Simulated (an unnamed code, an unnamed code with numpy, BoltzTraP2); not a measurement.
## BaCaS2 (invented, alpha-NaFeO2 type): Seebeck coefficient, 300 K against p-type doping, fitted and tested on a withheld row

System: BaCaS2 (invented, alpha-NaFeO2 type), 1 Ca, 1 Ba and 2 S in the cell, space group R-3m. Cell as run: a = 7.465, b = 7.465, c = 7.465 Å, angles 33.4, 33.4, 33.4°, 4 atoms. From the study “Band extrema and thermoelectric coefficients of BaCaS2 (invented, alpha-NaFeO2 type)”.

Method: DFT PBE, scalar-relativistic, plane waves, PAW (unnamed code). Settings shared by all rows: cutoff 420 eV. At 300 K and 1e18 cm⁻³ the holes give a Lorenz number of 2.59e-8 V²/K², against 1.86e-8 for one parabolic band: non-parabolic or further bands raise it, and so does an edge that the interpolation resolves poorly, so the value is rough. Semilocal functionals usually give gaps that are too small, and light masses that are too light along with them. Spin–orbit coupling is left out, which can shift and split bands of the heavier elements. The structure was built on a prototype and is not known to exist; its stability against other structures was not tested.

Boltzmann transport in rigid bands with a constant relaxation time, without phonon drag. Mean of the diagonal.

The table, with one value held back:

| p-type doping (cm⁻³) | Seebeck coefficient, 300 K (μV/K) |
| --- | --- |
| 1.000e17 | 721.6 |
| 1.000e18 | 524.0 |
| 3.000e18 | 431.2 |
| 1.000e19 | ? |
| 3.000e19 | 253.3 |
| 1.000e20 | 182.0 |
| 3.000e20 | 126.8 |
| 1.000e21 | 72.6 |

**Question.** Fit the rows given and predict the Seebeck coefficient, 300 K at p-type doping = 1.000e19 cm⁻³.

**Law.** For a non-degenerate semiconductor the Seebeck coefficient moves by (k/e) ln 10 = 198 μV/K for each decade of carriers, a straight line in log10 n. Only rows with |S| over 200 μV/K (a picked bound, near the onset of degeneracy) and past any maximum of |S| are used. In symbols, S = c0 + c1 log10 n, with Seebeck coefficient, 300 K in μV/K.

**Fit.** Least squares on 4 rows: the means are 18.2385 for log10 n and 482.525 for the value; the sums about the means are Sxx = 3.18153 and Sxy = -602.122. So c1 = Sxy/Sxx = -189.256 and c0 = 482.525 − c1 × 18.2385 = 3934.26.

| p-type doping (cm⁻³) | log10 n | computed | fit | computed − fit |
| --- | --- | --- | --- | --- |
| 1.000e17 | 17 | 721.6 | 716.91 | 4.69 |
| 1.000e18 | 18 | 524.0 | 527.65 | -3.65 |
| 3.000e18 | 18.477 | 431.2 | 437.38 | -6.18 |
| 3.000e19 | 19.477 | 253.3 | 248.12 | 5.18 |

The slope is -189 μV/K a decade, 95 % of the non-degenerate 198.

**Prediction.** At p-type doping = 1.000e19 cm⁻³, log10 n = 19, so the law predicts 338.40 μV/K. The computed value is 333.5 μV/K, 4.90 below the prediction (1.4 % of it). The row lies between fitted rows, so this is an interpolation. The miss is about equal to the rms residual of the fit, 5.01.

Measured cost of this study's runs, whether or not they are used above (unnamed code, PBE, BaCaS2, 4 atoms, cutoff 420 eV), all on 2 threads of Arm Neoverse V2, shared host:

| run | k-mesh | dense mesh | runs | wall time |
| --- | --- | --- | --- | --- |
| SCF | 6×6×6 | – | 1 | 2.1 s |
| cell relaxation | 6×6×6 | – | 1 | 8.9 s |
| cell relaxation | 9×9×9 | – | 2 | 23 to 25 s each |
| SCF, dense-mesh levels and bands, from a saved state | 9×9×9 | 18×18×18 | 1 | 32 s |
| SCF and states at listed k-points, from a saved state | 9×9×9 | – | 1 | 14 s |

[Hosts, paths, dates, database ids (printed as entryN), source tags and the programs' standing remarks are cut or masked in the printed files.]
